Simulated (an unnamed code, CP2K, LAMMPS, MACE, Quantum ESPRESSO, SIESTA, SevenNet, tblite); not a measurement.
# SIESTA on Li+ PF6- in diethyl carbonate and 1,3-dioxolane at 300 K (100 atoms): settings against a plane-wave reference, part 2 of 2

Wanted: SIESTA inputs and outputs for Li+ PF6- in diethyl carbonate and 1,3-dioxolane at 300 K (100 atoms), checked against a plane-wave reference.

Program: SIESTA 5.4.2; the method stands at each step. Banners, paths, timers and routine set-up lines are dropped from the logs unmarked, and long logs keep their key lines alone; longer cuts are marked. The potentials were converted by us to PSML.

So far. Step 2 (PBE, DZP, shift 0.01 Ry, mesh 500 Ry): Forces lie 64 % from the reference's. Step 3 (PBE, SZP, shift 0.01 Ry, mesh 500 Ry): Against the first run (64 %), the force difference from the reference is 135 %, with 678 basis functions against 943: the smaller basis costs accuracy.

**4. PBE, DZP, shift 0.005 Ry, mesh 500 Ry**

Method: Kohn-Sham DFT, PBE, PseudoDojo 0.4.1 norm-conserving pseudopotentials (converted to PSML), numerical atomic orbitals (DZP), diagonalisation.

Contents of input.fdf:

```
SystemLabel cell
NumberOfAtoms 100
NumberOfSpecies 6
%block ChemicalSpeciesLabel
  1 6 C
  2 8 O
  3 1 H
  4 15 P
  5 9 F
  6 3 Li
%endblock ChemicalSpeciesLabel
LatticeConstant 1.0 Ang
%block LatticeVectors
  10.57902 0.00000 0.00000
  0.00000 10.57902 0.00000
  0.00000 0.00000 10.57902
%endblock LatticeVectors
PAO.BasisSize DZP
PAO.EnergyShift 0.005 Ry
PAO.Polarization.NonPerturbative T
XC.Functional GGA
XC.Authors PBE
MeshCutoff 500 Ry
%block kgrid_Monkhorst_Pack
  1 0 0 0.0
  0 1 0 0.0
  0 0 1 0.0
%endblock kgrid_Monkhorst_Pack
SolutionMethod diagon
OccupationFunction FD
ElectronicTemperature 580 K
SCF.Mixer.Method Pulay
SCF.Mixer.Weight 0.15
SCF.Mixer.History 8
SCF.Mix Hamiltonian
MaxSCFIterations 300
SCF.DM.Tolerance 1e-04
SCF.H.Tolerance 1.0e-3 eV
WriteForces T
Write.HirshfeldPop T
Write.VoronoiPop T
Write.DM F
Write.H F
XML.Write F
AtomicCoordinatesFormat Fractional
%block AtomicCoordinatesAndAtomicSpecies
[... 100 atom lines left out: the same atoms as in the first run ...]
%endblock AtomicCoordinatesAndAtomicSpecies
```

Launch:

```bash
$ OMP_NUM_THREADS=1 mpirun -np 2 siesta < input.fdf > output.txt
```

The program printed:

```text
Version         : 5.4.2
reinit: System Name:
reinit: System Label: cell
initatom: Reading input for the pseudopotentials and atomic orbitals ----------
Species number:   1 Atomic number:    6 Label: C
Species number:   2 Atomic number:    8 Label: O
Species number:   3 Atomic number:    1 Label: H
Species number:   4 Atomic number:   15 Label: P
Species number:   5 Atomic number:    9 Label: F
Species number:   6 Atomic number:    3 Label: Li
Ground state valence configuration (from tables):   2s02  2p02  3d00  4f00
Ground state valence configuration (from tables):   2s02  2p04  3d00  4f00
Ground state valence configuration (from tables):   1s01  2p00  3d00  4f00
Ground state valence configuration (from tables):   3s02  3p03  3d00  4f00
[... lines left out ...]
        iscf     Eharris(eV)        E_KS(eV)     FreeEng(eV)     dDmax    Ef(eV) dHmax(eV)
[... lines left out ...]
SCF Convergence by DM+H criterion
[... lines left out ...]
SCF cycle converged after 13 iterations
[... lines left out ...]
   Max    5.675429
[... lines left out ...]
   Max    5.675429    constrained
Stress tensor Voigt[x,y,z,yz,xz,xy] (kbar):      -67.10      -99.72      -65.36       -0.10        9.74       -1.00
[... lines left out ...]
siesta: FreeEng =    -23171.816219
[... lines left out ...]
siesta:         Fermi =      -5.627422
[... lines left out ...]
siesta: Pressure (static):
siesta:                Solid            Molecule  Units
siesta:           0.00052610          0.00035642  Ry/Bohr**3
siesta:           0.04830440          0.03272484  eV/Ang**3
siesta:          77.39217651         52.43097514  kBar
    Orbital volume contribution        =          38.274168 eV
    (Free)E + p_basis*V_orbitals       =      -23133.542052 eV
    (Free)Eharris+ p_basis*V_orbitals  =      -23133.542052 eV
Hirshfeld Atomic Populations:
Atom #   charge [q] valence [e]  Species
     1    -0.096373    4.096373  C
     2     0.022139    3.977861  C
     3    -0.032391    6.032391  O
     4     0.268303    3.731697  C
     5    -0.189012    6.189012  O
     6    -0.046082    6.046082  O
[...]
9     0.044233    0.955767  H
    10     0.030485    0.969515  H
    11     0.030397    0.969603  H
[...]
77     0.463816    4.536184  P
    78    -0.125216    7.125216  F
    79    -0.154037    7.154037  F
    80    -0.178772    7.178772  F
[...]
84     0.445212    4.554788  P
[...]
91     0.464168    4.535832  P
[...]
98     0.162115    2.837885  Li
    99     0.128876    2.871124  Li
   100     0.158984    2.841016  Li
--------------------
 Total    -0.000004
Voronoi Atomic Populations:
Atom #   charge [q] valence [e]  Species
[...]
67     0.024840    3.975160  C
    68    -0.101377    6.101377  O
    69     0.112917    3.887083  C
    70    -0.103095    6.103095  O
[...]
75     0.044040    0.955960  H
    76     0.019537    0.980463  H
    77     0.502988    4.497012  P
[...]
84     0.489437    4.510563  P
[...]
91     0.492293    4.507707  P
[...]
96    -0.169739    7.169739  F
    97    -0.144759    7.144759  F
    98     0.084512    2.915488  Li
    99     0.045668    2.954332  Li
   100     0.064263    2.935737  Li
--------------------
 Total    -0.000004
```

Numbers from this run, and their distance from the reference:

```
r.m.s. force component                           : 1.343 eV/Å
r.m.s. difference of force components            : 692 meV/Å
longest difference of force vectors              : 3088 meV/Å
force difference over r.m.s. force               : 72.55 %
slope of forces against the reference's          : 1.228
correlation of force components                  : 0.8723
gap (highest filled to lowest empty level) : 4.703 eV
gap difference                                   : -0.2694 eV
pressure                                         : 7.739 GPa
pressure difference                              : 4.917 GPa
```

This run lies far from the reference in forces at the same functional.

Against the first run (64 %), the force difference from the reference is 73 %.

**5. The ladder**

Differences are against the plane-wave reference, forces as r.m.s. over components; share is that over the reference's r.m.s. force, slope the least-squares factor from reference forces to these. Total energies of different programs have different zeros and aren't compared.

```csv
run,"Δ force, r.m.s. (meV/Å)",share (%),slope,Δ pressure (GPa),Δ gap (eV),cores
reference,-,-,-,-,-,4
"SIESTA PBE, DZP, shift 0.01 Ry, mesh 500 Ry",609,63.8,1.207,3.88,-0.223,2
"SIESTA PBE, SZP, shift 0.01 Ry, mesh 500 Ry (coarse)",1292,135,1.369,5.70,-0.311,2
"SIESTA PBE, DZP, shift 0.005 Ry, mesh 500 Ry",692,72.6,1.228,4.92,-0.269,2
```

Rows marked coarse were listed beforehand as settings not expected to be converged; some can still land near the reference.

Mean charges by element (e), by run and scheme:

```csv
run,scheme,C,O,H,P,F,Li
reference,Löwdin,-0.04,-0.34,+0.20,+2.45,-0.47,+0.79
"SIESTA PBE, DZP, shift 0.01 Ry, mesh 500 Ry",Hirshfeld,+0.04,-0.08,+0.03,+0.41,-0.13,+0.11
"SIESTA PBE, DZP, shift 0.005 Ry, mesh 500 Ry",Hirshfeld,+0.03,-0.09,+0.03,+0.46,-0.14,+0.15
```

The reference's Löwdin charges lack the electrons that the projection spills, 0.043 e an atom on average.

**6. Results**

```
nearest in forces : SIESTA PBE, DZP, shift 0.01 Ry, mesh 500 Ry, 64 %
```

In words: The PBE runs in local orbitals, coarse settings apart, differ by 64 % (SIESTA PBE, DZP, shift 0.01 Ry, mesh 500 Ry) to 73 % (SIESTA PBE, DZP, shift 0.005 Ry, mesh 500 Ry); basis, grid and potentials can all enter, and differences of this size make the forces unusable. Runs with settings chosen to be coarse differ by 135 % (SIESTA PBE, SZP, shift 0.01 Ry, mesh 500 Ry), their programs' other errors included. At the same functional, gaps differ from the reference's 4.97 eV by between -0.31 and -0.22 eV. In pressure, SIESTA PBE, SZP, shift 0.01 Ry, mesh 500 Ry misses by +5.7 GPa, at the same functional. Charges hang on scheme and program or settings: among these rows the mean for P runs from +0.41 to +2.45 e. The network of contacts between molecules at the start is that of the classical potential that made the cell, and needn't be the one that DFT or experiment would give. The reference's stress is far from hydrostatic: its diagonal is 2.3, 4.8, 1.3 GPa, compression counted positive. The reference's PBE has no dispersion term, which matters for the binding between molecules or layers. The density was typed from a rule of thumb and may lie off the real one at this temperature. The electronic-structure runs sample only Γ, in a cell whose shortest periodic width is 11 Å.

[Also dropped from logs without a mark: logging warnings of Python, and SIESTA's first energy breakdown and zero terms.]

[Logs are printed without paths, hosts, clocks, repeated set-up lines and the standing remarks that a program may print on its own settings, such as how far it seeks lower states.]

[Hosts, paths, dates, database ids (printed as entryN), source tags and the programs' standing remarks are cut or masked in the printed files.]

[This study's Quantum ESPRESSO runs used version 7.5.]
